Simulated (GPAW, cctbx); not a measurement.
# Reading charge transfer from structure factors

SrCaZnRuO6, F-43m (no. 216), a = 7.9035 Å, b = 7.9035 Å, c = 7.9035 Å, α = 90.00°, β = 90.00°, γ = 90.00°.

```
atom  mult.    x       y    z
 Ru1      4  1/2       0    0
 Sr1      4  1/4     3/4  3/4
 Zn1      4    0       0    0
 Ca1      4  1/4     1/4  3/4
  O1     24  1/2  0.2416    0
```

The start was made by putting kin elements into a known structure type; the compound need not exist, or be stable, in this form.

Absolute values of the static structure factors of the conventional cell from DFT (PBE, GPAW) against free spherical atoms, in electrons:

```
hkl  d (Å)  free atoms  crystal
111  4.563       90.33    90.37
020  3.952      120.95   120.94
022  2.794      381.13   377.27
131  2.383       74.06    73.44
222  2.281       67.70    74.71
040  1.976      492.99   496.08
133  1.813       64.95    64.41
042  1.767       86.66    87.20
242  1.613      314.67   314.37
333  1.521       59.23    58.91
```

**Question.** Which way does charge move, and which reflections show it best?

Project each element's phase sum on the total phase. |F| rises if density moves to atoms that scatter in phase and falls if it moves to atoms that scatter against it; the rule is for low angles, since changes of shape take over beyond. Where all elements are in phase the terms compete, and the compactness of the donor's and the acceptor's density matters too.

| hkl | Ru in phase | Sr in phase | Zn in phase | Ca in phase | O in phase | change (e) | (%) |
| --- | --- | --- | --- | --- | --- | --- | --- |
| 111 | +2.6 | +3.0 | -2.6 | -3.0 | +0.8 | +0.04 | 0.0 |
| 020 | +4.0 | -4.0 | +4.0 | -4.0 | +8.0 | -0.01 | 0.0 |
| 022 | +4.0 | +4.0 | +4.0 | +4.0 | -7.9 | -3.85 | -1.0 |
| 131 | +2.2 | +3.4 | -2.2 | -3.4 | -0.2 | -0.62 | -0.8 |
| 222 | -4.0 | +4.0 | -4.0 | +4.0 | +23.9 | +7.01 | +10.4 |
| 040 | +4.0 | +4.0 | +4.0 | +4.0 | +23.8 | +3.09 | +0.6 |
| 133 | +1.8 | +3.6 | -1.8 | -3.6 | -1.0 | -0.55 | -0.8 |
| 042 | +4.0 | -4.0 | +4.0 | -4.0 | +7.9 | +0.54 | +0.6 |

Low-angle reflections that set elements apart and change by more than 0.05 e: 022, 131, 222, 133 and 042 (111 and 020 hardly move and tell little). The signs fit a gain of density on O and a loss on Ru, Sr, Zn and Ca, apart from 042. The best witness is 222, +10.4 %, where O enters with +23.9. The real-space density agrees: Voronoi charges Ru +0.75, Sr +0.20, Zn +0.47, Ca +0.30, O -0.29 e. The shortest bond, Ru–O, has Δρ = -0.01 e/Å³ at its midpoint, low for a shared bond; with the charge transfer this is a polar contact.

Wall times of the underlying runs (SrCaZnRuO6), on shared hosts:

| program | run | level | atoms | k-mesh | cutoff | hardware | wall time |
| --- | --- | --- | --- | --- | --- | --- | --- |
| GPAW | relaxation | PBE | 10 | 3×3×3 | 900 eV | 4 MPI ranks of Intel Xeon Platinum 8488C (Sapphire Rapids) | 95 s |
| GPAW | SCF and density | PBE | 10 | 4×4×4 | 550 eV | 4 MPI ranks of Intel Xeon Platinum 8488C (Sapphire Rapids) | 19 s |
| cctbx | structure factors | – | – | – | – | 1 thread of Intel Xeon Platinum 8488C (Sapphire Rapids) | 0.3 s |

Each time is that of one step. Some steps read the files of earlier runs, which need not all be listed here.

[Outputs are excerpts: Python notices, other lines and further rows are left out; steps that failed or that the build refused (PBEsol, TPSS) are not shown.]

[Logs are printed without paths, hosts, clocks, repeated set-up lines and the standing remarks that a program may print on its own settings, such as how far it seeks lower states.]
